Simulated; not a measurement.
# A thicker film of SrZrO3 (001), SrO faces from two thinner ones

In a field along its normal an insulating film takes a dipole p. Written as a length, p/(ε₀AE), it should grow by 1 − 1/ε for each ångström added.

How it was computed: unnamed code, plane waves with PAW datasets (the program's set soft_2), PBE; perovskite films relaxed at a bulk in-plane lattice constant near the measured one, then held in weak fields of both signs with a dipole correction (A is the cell's area, E the outer field).

| run | distance between the outer atoms (Å) | p/(ε₀AE) (Å) |
| --- | --- | --- |
| 2 units | 8.433 | 8.804 |
| 3 units | 12.642 | 12.043 |
| 5 units | 21.058 | ? |

Q: Estimate the withheld value from the rows shown.

Two rows fix a line: slope = (12.043 − 8.804) / (12.642 − 8.433) = 0.7695, intercept 2.3149. That slope means ε = 1/(1 − 0.7695) = 4.34. At 21.058 it gives 0.7695 × 21.058 + 2.3149 = 18.519 Å, beyond the rows fitted. Rounding of the rows alone allows about ±0.004 Å there; two rows can't show whether the line holds.

The run itself gives 18.594 Å: a miss of +0.075 Å, or 0.4 % of the value. The length is met to within 1 %, though ε is more sensitive than the length: the two thickest films give ε = 4.51.

Caveats: This is the electronic response alone. A unit is one step of the cut along the normal (a plane, a pair of planes or a cell), and the layers relax along it, away from their bulk spacing where the functional's lattice constant differs from the one held.

Measured cost of this study's runs, whether or not they are used above, all on 4 threads of Intel Xeon Platinum 8259CL at 2.50GHz (Skylake/Cascade Lake), shared host:

| run | level | formula | atoms | k-mesh | cutoff | runs | wall time |
| --- | --- | --- | --- | --- | --- | --- | --- |
| relaxation of atoms | PBE | Sr3Zr2O7 | 12 | 6×6×1 | 420 eV | 3 | 49 to 74 s each |
| SCF | PBE | Sr3Zr2O7 | 12 | 6×6×1 | 420 eV | 2 | 14 to 15 s each |
| relaxation of atoms | PBE | Sr4Zr3O10 | 17 | 6×6×1 | 420 eV | 1 | 2.2 min |
| SCF | PBE | Sr4Zr3O10 | 17 | 6×6×1 | 420 eV | 2 | 24 to 25 s each |
| relaxation of atoms and DOS | PBE | Sr6Zr5O16 | 27 | 6×6×1 | 420 eV | 1 | 4.8 min |
| SCF | PBE | Sr6Zr5O16 | 27 | 6×6×1 | 420 eV | 2 | 56 s each |
| relaxation of atoms | PBE | Sr6Zr5O16 | 27 | 6×6×1 | 420 eV | 2 | 3.3 min each |
| SCF and bands | PBE | SrZrO3 | 5 | 8×8×8 | 420 eV | 1 | 3.4 s |
| align-bands (post-processing) | PBE | Sr6Zr5O16 | 27 | – | – | 2 | 0.12 to 0.16 s each |
| SCF | HSE06 | SrZrO3 | 5 | 6×6×6 | 420 eV | 1 | 26 s |
